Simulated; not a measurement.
# The stack of Ti2CO2 MXene under 2H-CrS2, upper layer turned by 180° under a gate

Aim: charge, voltage and capacitance of the stack of Ti2CO2 MXene under 2H-CrS2, upper layer turned by 180° in a field-effect set-up.

Main program and level: unnamed code; plane-wave DFT, PBE-D3(BJ), built-in PAW.

## 1. The starting structure

The cell holds 8 atoms: 2 O, 2 Ti, 1 C, 2 S and 1 Cr. Its edges and angles: a = 3.070 Å, b = 3.070 Å, c = 52.230 Å, α = 90.0°, β = 90.0°, γ = 120.0°. Regions: layer 1: Ti2CO2 MXene, 5 atoms (2 O, 2 Ti and 1 C); layer 2: 2H-CrS2, 3 atoms (2 S and 1 Cr). Vacuum lies along c.

Coordinates:

```cif
data_structure
_symmetry_space_group_name_H-M 'P 1'
_symmetry_Int_Tables_number 1
_cell_length_a 3.0701
_cell_length_b 3.0701
_cell_length_c 52.2305
_cell_angle_alpha 90.000
_cell_angle_beta 90.000
_cell_angle_gamma 120.000
_cell_volume 426.35
loop_
_atom_site_label
_atom_site_type_symbol
_atom_site_fract_x
_atom_site_fract_y
_atom_site_fract_z
_atom_site_occupancy
O1 O 0.33333 0.66667 0.39823 1
Ti2 Ti 0.66667 0.33333 0.41926 1
C3 C 0.00000 0.00000 0.44268 1
Ti4 Ti 0.33333 0.66667 0.46610 1
O5 O 0.66667 0.33333 0.48713 1
S6 S 0.00000 0.00000 0.54361 1
Cr7 Cr 0.33333 0.66667 0.57269 1
S8 S 0.00000 0.00000 0.60177 1
```

## 2. Relaxing the slab

The starting cell is a guess, so the in-plane lattice and the atoms are relaxed first, with the slab cut off from its images along the normal.

File input.yaml:

```yaml
crystal:
  lattice:
    - [3.07012, 0.0, 0.0]
    - [-1.53506, 2.6588019127, 0.0]
    - [0.0, 0.0, 52.2304983987]
  atoms:
    - { symbol: O, position: [0.3333333333, 0.6666666667, 0.3982347601] }
    - { symbol: Ti, position: [0.6666666667, 0.3333333333, 0.4192619002], spin: 1.0 }
    - { symbol: C, position: [0.0, 0.0, 0.4426825479] }
    - { symbol: Ti, position: [0.3333333333, 0.6666666667, 0.4661031958], spin: 1.0 }
    - { symbol: O, position: [0.6666666667, 0.3333333333, 0.4871303358] }
    - { symbol: S, position: [0.0, 0.0, 0.5436107465] }
    - { symbol: Cr, position: [0.3333333333, 0.6666666667, 0.5726879932] }
    - { symbol: S, position: [0.0, 0.0, 0.6017652399] }
  periodic: [true, true, false]
magnetization:
  spin_polarized: true
kpoints:
  mp_grid: { grid: [12, 12, 1] }
hamiltonian:
  xc: pbe
  dispersion: d3bj
scf:
  occupations: { method: fermi_dirac, width: 0.05 }
  convergence: { dr2_threshold: 1.0e-09 }
relax:
  f_tol: 0.004
  max_steps: 90
  cell: {}
output:
  write_potential: true
  write_density: true
  volumetric_format: npy
```

On the command line:

```sh
$ dft run input.yaml --threads 8 --pin off --max-ram 12288MiB --backend cpu --events-out ev --progress --plain --runs-dir out
```

Numbers of over 12 decimals in the logs are rounded to 6 here.

The program printed:

```text
Warning: relax.cell: scf.convergence.dr2_threshold = 1e-9 eV is looser than the 1.87962211913e-10 eV advised for a relaxation that steers and ends on the stress (1e-10 eV for each atom of the cell: 8, times the square of relax.cell.stress_2d_tol = 0.05 N/m over 20.6 Å (the atoms' height at the walk's start and 5 Å past either face), 2.424e-2 GPa, over a crystal's default 0.05). What an SCF threshold leaves in a stress goes as its square root, and in the free energy as the threshold itself, and one threshold admits the most on a small cell: [figures from the program's tests cut] Set scf.convergence.dr2_threshold to 1.87962211913e-10 eV or tighter. [rest of the remark cut]
Engine: dft, x86_64-unknown-linux-gnu
Pseudopotentials: kind: paw
Pseudopotential: O, paw, valence charge 6, recommended cutoff 420 eV (normal), O.paw
Pseudopotential: Ti, paw, valence charge 12, recommended cutoff 420 eV (normal), Ti.paw
Pseudopotential: C, paw, valence charge 4, recommended cutoff 420 eV (normal), C.paw
Pseudopotential: S, paw, valence charge 6, recommended cutoff 420 eV (normal), S.paw
Pseudopotential: Cr, paw, valence charge 14, recommended cutoff 420 eV (normal), Cr.paw
Functional definition: PBE
  parameter kappa = 0.804
  parameter beta = 0.066725
  exchange = pbe_x(kappa = kappa, mu = beta*pi^2/3)
  correlation = pbe_c(beta = beta)
Crystal: 8 atoms, lattice volume = 426.349 Å³
Basis set: ecut = 420 eV, 8275 PW (Γ), exchange–correlation on 48×48×720 points (8 copies of the dense FFT grid, shifted against one another)
Bands: 42, of which v1, the nominal top of the filled ones, is band 33 counted from 1 (32 counted from 0)
Symmetry: 6 space group operations
Space group: P3m1 (ITA 156), of the structure as read, at distance tolerance 7.5e-5 Å
Magnetic group: BNS 156.49 (UNI 1279), of the structure as read, at distance tolerance 7.5e-5 Å
k-points: 19 of 144 (time reversal used)
Non-local potential: O, projectors of the file, l = 0: 2, l = 1: 2, l = 2: 1
Non-local potential: Ti, projectors of the file, l = 0: 3, l = 1: 2, l = 2: 3, l = 3: 1
Non-local potential: C, projectors of the file, l = 0: 2, l = 1: 2, l = 2: 1
Non-local potential: S, projectors of the file, l = 0: 2, l = 1: 2, l = 2: 2
Non-local potential: Cr, projectors of the file, l = 0: 3, l = 1: 2, l = 2: 3, l = 3: 1
PAW form: soft (Blöchl's): semilocal exchange-correlation on the pseudo side does not see the compensation charge
PAW one-centre angular grid: O, 110 points (default); XC on 64 Gauss nodes
PAW one-centre angular grid: Ti, 590 points (default); XC on 64 Gauss nodes
PAW one-centre angular grid: C, 110 points (default); XC on 64 Gauss nodes
PAW one-centre angular grid: S, 110 points (default); XC on 64 Gauss nodes
PAW one-centre angular grid: Cr, 590 points (default); XC on 64 Gauss nodes
Starting moments: Σ|m| = 2 μB on 2 of 8 sites
Initial wavefunctions: pseudopotential atomic-orbital guess
Functional: x = pbe(κ = 0.804, μ = 0.219515), c = pbe(β = 0.066725)
SCF iter   1: F=—  HF=-11582.805350 eV  |F-HF|=—  |Δ(HF+E_count)|=         —  Δρ=5.44e-2 (↑5.44e-2 ↓4.81e-2)  dr2=1.27e2  dr2_m=4.54e-1  M=0.641 μB ∫|m|=1.000 μB  β_m=0.30  ethr=3.10e-3  ⟨swp⟩=11.2  Hψ=10462  notcnv=0
Mixer restart at iter 1: flushing history
preconditioner: auto → LDOS  [metal: Δε(μ)=0.014 eV  Ē_g=9.045 eV  σ=0.050 eV  W_gap=0.07  n_scr=32 (ndim 8)  ℏωp=11.7 eV  f_vac=0.729  D(μ)=5.84/eV (n_scr^D=26)]
spin=Collinear: LDOS preconditioning applied to the charge; magnetization (m = ρ↑ − ρ↓) channel mixes plain (no charge-response kernel on spin).
SCF iter   2: F=—  HF=-11576.730937 eV  |F-HF|=—  |Δ(HF+E_count)|=    6.07e0  Δρ=2.29e-2 (↑2.29e-2 ↓1.95e-2)  dr2=3.04e1  dr2_m=2.48e-1  M=0.525 μB ∫|m|=0.854 μB  β_m=0.39  ethr=3.10e-3  ⟨swp⟩=5.0  Hψ=4603  notcnv=0  defer=75
SCF iter   3: F=—  HF=-11575.437637 eV  |F-HF|=—  |Δ(HF+E_count)|=    1.29e0  Δρ=8.19e-3 (↑7.11e-3 ↓8.19e-3)  dr2=1.76e0  dr2_m=1.09e-1  M=0.179 μB ∫|m|=0.573 μB  β_m=0.53  ethr=3.10e-3  ⟨swp⟩=4.8  Hψ=4074  notcnv=0  defer=83
SCF iter   4: F=—  HF=-11575.717187 eV  |F-HF|=—  |Δ(HF+E_count)|=   2.80e-1  Δρ=3.45e-3 (↑3.45e-3 ↓1.73e-3)  dr2=1.43e-1  dr2_m=1.72e-2  M=0.046 μB ∫|m|=0.329 μB  β_m=0.54  ethr=2.67e-3  ⟨swp⟩=3.4  Hψ=2266  notcnv=0  defer=86
SCF iter   5: F=—  HF=-11575.766957 eV  |F-HF|=—  |Δ(HF+E_count)|=         —  Δρ=1.86e-3 (↑1.44e-3 ↓1.86e-3)  dr2=1.08e-2  dr2_m=7.59e-3  M=0.003 μB ∫|m|=0.149 μB  β_m=0.54  ethr=2.17e-4  ⟨swp⟩=3.1  Hψ=3540  notcnv=0  defer=86
SCF iter   6: F=—  HF=-11575.766343 eV  |F-HF|=—  |Δ(HF+E_count)|=   6.15e-4  Δρ=1.10e-3 (↑1.10e-3 ↓1.05e-3)  dr2=1.00e-2  dr2_m=3.01e-3  M=0.001 μB ∫|m|=0.098 μB  β_m=0.58  ethr=1.63e-5  ⟨swp⟩=3.0  Hψ=3634  notcnv=0  defer=86
SCF iter   7: F=—  HF=-11575.767653 eV  |F-HF|=—  |Δ(HF+E_count)|=   1.31e-3  Δρ=8.90e-4 (↑3.93e-4 ↓8.90e-4)  dr2=1.53e-2  dr2_m=8.56e-4  M=-0.000 μB ∫|m|=0.060 μB  β_m=0.50  ethr=1.52e-5  ⟨swp⟩=2.9  Hψ=3602  notcnv=0  defer=87
SCF iter   8: F=—  HF=-11575.766862 eV  |F-HF|=—  |Δ(HF+E_count)|=   7.90e-4  Δρ=2.36e-4 (↑2.36e-4 ↓2.06e-4)  dr2=1.08e-3  dr2_m=1.48e-4  M=-0.001 μB ∫|m|=0.025 μB  β_m=0.48  ethr=1.52e-5  ⟨swp⟩=3.2  Hψ=2732  notcnv=0  defer=75
SCF iter   9: F=—  HF=-11575.766939 eV  |F-HF|=—  |Δ(HF+E_count)|=   7.66e-5  Δρ=1.51e-4 (↑1.51e-4 ↓1.15e-4)  dr2=2.66e-4  dr2_m=4.29e-5  M=-0.001 μB ∫|m|=0.014 μB  β_m=0.48  ethr=1.63e-6  ⟨swp⟩=3.2  Hψ=3217  notcnv=0  defer=74
SCF iter  10: F=—  HF=-11575.766984 eV  |F-HF|=—  |Δ(HF+E_count)|=   4.50e-5  Δρ=6.25e-5 (↑5.19e-5 ↓6.25e-5)  dr2=1.62e-5  dr2_m=9.75e-6  M=-0.000 μB ∫|m|=0.007 μB  β_m=0.52  ethr=4.03e-7  ⟨swp⟩=3.0  Hψ=2796  notcnv=0  defer=74
SCF iter  11: F=—  HF=-11575.766998 eV  |F-HF|=—  |Δ(HF+E_count)|=   1.41e-5  Δρ=2.00e-5 (↑1.89e-5 ↓2.00e-5)  dr2=8.83e-6  dr2_m=9.78e-7  M=-0.000 μB ∫|m|=0.002 μB  β_m=0.57  ethr=2.45e-8  ⟨swp⟩=3.4  Hψ=3673  notcnv=0  defer=74
SCF iter  12: F=—  HF=-11575.767000 eV  |F-HF|=—  |Δ(HF+E_count)|=   2.04e-6  Δρ=1.10e-5 (↑1.10e-5 ↓1.08e-5)  dr2=3.76e-6  dr2_m=2.85e-7  M=-0.000 μB ∫|m|=0.001 μB  β_m=0.66  ethr=1.34e-8  ⟨swp⟩=2.8  Hψ=2824  notcnv=0  defer=74
SCF iter  13: F=—  HF=-11575.767000 eV  |F-HF|=—  |Δ(HF+E_count)|=   3.48e-7  Δρ=6.34e-6 (↑6.34e-6 ↓2.93e-6)  dr2=3.72e-7  dr2_m=3.61e-8  M=-0.000 μB ∫|m|=0.000 μB  β_m=0.69  ethr=5.70e-9  ⟨swp⟩=2.9  Hψ=2427  notcnv=0  defer=74
SCF iter  14: F=—  HF=-11575.767000 eV  |F-HF|=—  |Δ(HF+E_count)|=   9.99e-8  Δρ=2.84e-6 (↑1.33e-6 ↓2.84e-6)  dr2=8.32e-8  dr2_m=7.35e-9  M=-0.000 μB ∫|m|=0.000 μB  β_m=0.65  ethr=5.63e-10  ⟨swp⟩=3.1  Hψ=2941  notcnv=0  defer=74
[...]
relax step  10: F+E_penalty+E_count = -11576.56469319 eV  Δ(F+E_penalty+E_count) = -1.328e-4 eV  max|allowed force component| = 3.622e-3 eV/Å  Δτ_max = 0.0009 Å  P = -0.010 N/m  Ω = 409.794 Å³  energy of the carried Pulay correction = +1.092e-4 eV  fix = [c, alpha, beta]  reactions: c -0.000 N/m  (11 SCF iters, accepted)
iter 1 solved again at ethr=9.68e-8 eV; its pass at ethr=3.10e-3 eV (dr2=6.39e-5 eV) is discarded
SCF iter   1: F=—  HF=-11576.564505 eV  |F-HF|=—  |Δ(HF+E_count)|=         —  Δρ=1.03e-6 (↑1.03e-6 ↓1.03e-6)  dr2=6.19e-9  dr2_m=3.91e-13  M=-0.000 μB ∫|m|=0.000 μB  β_m=0.65  ethr=9.68e-8  ⟨swp⟩=6.7  Hψ=18122  notcnv=0
eigensolver tolerance schedule: the retry pair's looser diagonalisation over-reported the residual by 10311.29 of it (diagonalisation noise at 0.47 of the residual, at the tolerance the schedule requests for it); recorded, not acted on — ethr = c·dr2/N_el stays at c = 1.0e-1
preconditioner: auto → Resta (q_TF=auto, 2.012 Å⁻¹)  ε∞=3.2  [insulator: Δε(μ)=0.311 eV  Ē_g=8.082 eV  σ=0.050 eV  W_gap=0.91  n_scr=32 (ndim 8)  ℏωp=11.9 eV  f_vac=0.742  D(μ)=0.14/eV (n_scr^D=4)  ε∞_Penn≈3.2  vacuum switching on, ρ_ref=4.7e-3 e/Å³]
spin=Collinear: Resta preconditioning applied to the charge; magnetization (m = ρ↑ − ρ↓) channel mixes plain (no charge-response kernel on spin).
SCF iter   2: F=—  HF=-11576.564564 eV  |F-HF|=—  |Δ(HF+E_count)|=   5.92e-5  Δρ=6.31e-7 (↑6.25e-7 ↓6.31e-7)  dr2=5.47e-9  dr2_m=1.63e-13  M=-0.000 μB ∫|m|=0.000 μB  β_m=0.40  ethr=9.38e-12  ⟨swp⟩=6.3  Hψ=6696  notcnv=0
SCF iter   3: F=—  HF=-11576.564564 eV  |F-HF|=—  |Δ(HF+E_count)|=  4.84e-10  Δρ=4.07e-7 (↑4.03e-7 ↓4.07e-7)  dr2=1.13e-9  dr2_m=1.33e-13  M=-0.000 μB ∫|m|=0.000 μB  β_m=0.70  ethr=8.28e-12  ⟨swp⟩=2.4  Hψ=2424  notcnv=0
SCF iter   4: F=—  HF=-11576.564564 eV  |F-HF|=—  |Δ(HF+E_count)|=  9.08e-10  Δρ=2.43e-7 (↑2.43e-7 ↓2.41e-7)  dr2=4.17e-9  dr2_m=3.30e-14  M=-0.000 μB ∫|m|=0.000 μB  β_m=0.53  ethr=1.70e-12  ⟨swp⟩=2.7  Hψ=3288  notcnv=0  recentre
SCF iter   5: F=-11576.564564 eV  HF=-11576.564564 eV  |F-HF|=9.00e-10  |Δ(HF+E_count)|=  3.46e-10  Δρ=1.32e-7 (↑1.32e-7 ↓1.29e-7)  dr2=7.53e-10  dr2_m=1.93e-14  M=-0.000 μB ∫|m|=0.000 μB  ethr=1.52e-12  ⟨swp⟩=12.6  Hψ=12733  notcnv=0
the starting moments were not kept: the SCF closed with an absolute magnetisation of 2.5e-7 μB, where they sum to 2 μB in size (2 sites). That is at most 0.1 of that sum. Measured as dr2_m measures the in/out step, that magnetisation stands 9.5e-15 eV from none, at or under the dr2_threshold of 1.0e-9 eV: it is no larger than a step whose dr2_m would equal this threshold.
SCF 11 converged in 5 iterations: F = -11576.564564 eV  dr2 = 7.53e-10
relax step  11: F+E_penalty+E_count = -11576.56456399 eV  Δ(F+E_penalty+E_count) = +1.292e-4 eV  max|allowed force component| = 3.625e-3 eV/Å  Δτ_max = 0.0000 Å  P = -0.012 N/m  Ω = 409.794 Å³  fix = [c, alpha, beta]  reactions: c -0.000 N/m  stress off target by 1.17e-2 N/m on what of the cell is left free  SCF on the basis re-selected at this cell (its energy is not comparable with the rows above)  (5 SCF iters)
basis re-selected at this cell: Δ(F+E_penalty+E_count) = +1.292e-4 eV, ΔP = -0.002 N/m vs the last step (what re-selecting the basis moved, of the pressure what is left beyond the Pulay correction that the steps carried, after the strain that the cell walked since its last selection, with what the two solves' SCF thresholds leave and, on support functions, any second-order correction that the steps lacked; it is no m [...]
WARN: The output density's exchange-correlation potential varies sharply where the density is thin. Do not read a vacuum level from v_tot or v_xc, or from such a field of the output density. On a cell that repeats whose density bears no net charge and no dipole along the vacuum's axis use v_es (v_loc + v_h of the components); under efield.dipole_correction with no amplitude use v_es + v_field, which holds any externa [...]
SCF converged after 5 iterations
Magnetization: -0.0000 μB (33.0000 up, 33.0000 down)
Absolute magnetization: 0.0000 μB (∫|ρ↑−ρ↓|, with the PAW one-centre terms)
Spin contamination: 0.0000 ħ² per cell (⟨S²⟩ above its minimum at these occupations)
Per-site moments (μB) at R_I (Å): [(-2.6090184140599634e-8, 0.810008), (3.45941556820726e-8, 0.810008), (-6.477125302746742e-8, 0.895019), (3.3702609940858805e-8, 0.809832), (-2.4681924496054914e-8, 0.809832), (-2.3756228706155327e-9, 0.938400), (-2.0763440495083883e-9, 0.938400), (3.896310070974245e-9, 0.939606)]
Free energy (F): -11576.564564 eV
Harris-Foulkes:  -11576.564564 eV  (|F-HF|=9.00e-10)
Internal energy: -11576.562793 eV  (E = F + TS)
E sigma→0 (E₀):  -11576.563679 eV
Entropy (-TS):   -0.001771 eV (-0.221 meV/atom)
Fermi energy:    -5.681925 eV
--- Per-component energies (eV) ---
  E_band       = -1680.044791
  E_kinetic    = 1546.346510
  E_local      = -459385.044907  (includes V_loc(G=0)·N_el)
  E_nonlocal   = 265.952892
  E_hartree    = 228702.952539
  E_xc         = -729.273643
  E_vxc        = -851.341435  (∫ρ·V_xc dr)
  E_paw        = -4901.406422  (= ΣΔE_a)
  E_vpaw       = -661.868248  (= ΣTr[D̂ρ^β])
  E_aug_tail   = 0.005634  (compensation charges beyond the density's cutoff)
  E_ewald      = 222926.214248
  E_disp       = -2.309644  (pairwise vdW)
  E_smearing   = -0.001771  (= −TS)
  E_closure    = 0.000000  (closes the sum)
  Σ components = -11576.564564   (vs F -11576.564564, Δ=0.00e0)
--- Forces (eV/Å), atoms counted from 1 ---
  atom   1  O     -0.00000000    -0.00000000    -0.00005313
  atom   2  Ti    -0.00000000    -0.00000000     0.00123338
  atom   3  C      0.00000000    -0.00000000     0.00121730
  atom   4  Ti     0.00000000     0.00000000    -0.00362375
  atom   5  O      0.00000000     0.00000000     0.00121077
  atom   6  S     -0.00000000    -0.00000000     0.00126924
  atom   7  Cr     0.00000000     0.00000000     0.00033085
  atom   8  S     -0.00000000    -0.00000000    -0.00157546
  max |Σ_I F_I| component: 9.21e-6 eV/Å
--- 2D stress c σ (N/m, compression-positive) ---
       -0.011697       0.000000      -0.000000
       -0.000000      -0.011697       0.000000
       -0.000000       0.000000      -0.000000
  P = ½ c Tr σ = -0.0117 N/m
--- Band table (eV; the first three rows and the last of 38) ---
  k-point 0 ↑: bands = [... 29 lower, -6.8647, -5.8981, -5.8431, -5.8431, -5.1657, -5.1657, -4.3322, -4.3322, ... 5 higher]
  k-point 1 ↑: bands = [... 29 lower, -6.7206, -6.5882, -6.3099, -5.9376, -4.9751, -4.7139, -4.4177, -4.2897, ... 5 higher]
  k-point 2 ↑: bands = [... 29 lower, -7.0110, -6.8785, -6.7550, -6.1125, -5.1228, -4.4643, -4.1572, -3.8631, ... 5 higher]
  k-point 18 ↓: bands = [... 29 lower, -8.7318, -8.6929, -7.6495, -5.8343, -4.8394, -4.6348, -4.2227, -4.1996, ... 5 higher]
  the weakly bound empty levels are not read free of the cell's end (no_gap_told)
--- Relaxed structure (9 steps of the walk, 9 accepted, 2 SCFs on fresh bases) ---
  F+E_penalty+E_count = -11576.56456399 eV   max|allowed force component| = 3.625e-3 eV/Å   (the final SCF, on the basis selected at the relaxed cell)
  cell:  # Å, volume = 409.7938 Å³
    - [3.009922, 0, 0]
    - [-1.504961, 2.606669, 0]
    - [0, 0, 52.2304983987]
  atoms:
    - { symbol: O, position: [0.333333, 0.666667, 0.402351] }
    - { symbol: Ti, position: [0.666667, 0.333333, 0.419858] }
    - { symbol: C, position: [-1.8503717076821405e-17, -2.255140518770794e-17, 0.444767] }
    - { symbol: Ti, position: [0.333333, 0.666667, 0.469641] }
    - { symbol: O, position: [0.666667, 0.333333, 0.487130] }
    - { symbol: S, position: [-1.850371707681672e-17, -2.2551405187698582e-17, 0.541106] }
    - { symbol: Cr, position: [0.333333, 0.666667, 0.569214] }
    - { symbol: S, position: [-1.850371707681672e-17, -2.2551405187698582e-17, 0.597409] }
```

Elapsed: 3.3 min, on 8 threads of Intel Xeon Platinum 8259CL at 2.50GHz (Skylake/Cascade Lake), shared host; peak memory 1.7 GiB.

Relaxation path:

```csv
step,energy less that of the first step (eV),largest force component (eV/Å),volume (Å³)
1,0.0000,3.5886,426.35
2,-0.7258,0.9948,411.28
3,-0.7693,0.5664,413.68
4,-0.8016,0.0742,410.91
5,-0.8030,0.0263,410.08
6,-0.8033,0.0141,410.06
7,-0.8033,0.0064,410.04
8,-0.8033,0.0005,410.03
9*,-0.7976,0.0012,410.03
10,-0.7977,0.0036,409.79
11*,-0.7976,0.0036,409.79
```

Relaxation steps marked * repeat the geometry before them on a plane-wave basis chosen anew for their cell, so energy and pressure can jump there.

Forces are held to the 6 operations that the run works with; a distortion that breaks them can't arise in this run.

```csv
cell as run,before,after,change
a (Å),3.070,3.010,-2.0 %
b (Å),3.070,3.010,-2.0 %
```

The atoms that moved most (Å, along periodic axes as changes of fractional coordinates times the final cell, across vacuum about the mean position):

```csv
atom,dx,dy,dz,length
S8,0.000,0.000,-0.228,0.228
O1,0.000,0.000,0.215,0.215
Ti4,0.000,0.000,0.185,0.185
Cr7,0.000,0.000,-0.181,0.181
S6,0.000,0.000,-0.131,0.131
C3,0.000,0.000,0.109,0.109
Ti2,0.000,0.000,0.031,0.031
```

This step gave:

```
energy at zero smearing : -11576.5637 eV
```

The lattice constant a goes from 3.070 to 3.010 Å.

[end of part 1 of 3]

[Logs are printed without paths, hosts, clocks, repeated set-up lines and the standing remarks that a program may print on its own settings, such as how far it seeks lower states.]

[Hosts, paths, dates, database ids (printed as entryN), source tags and the programs' standing remarks are cut or masked in the printed files.]

[Maps of the electrostatic potential energy from the program leave out the sawtooth potential of an applied field or a dipole correction, so their vacuum need not be flat; planar profiles and work functions include it.]
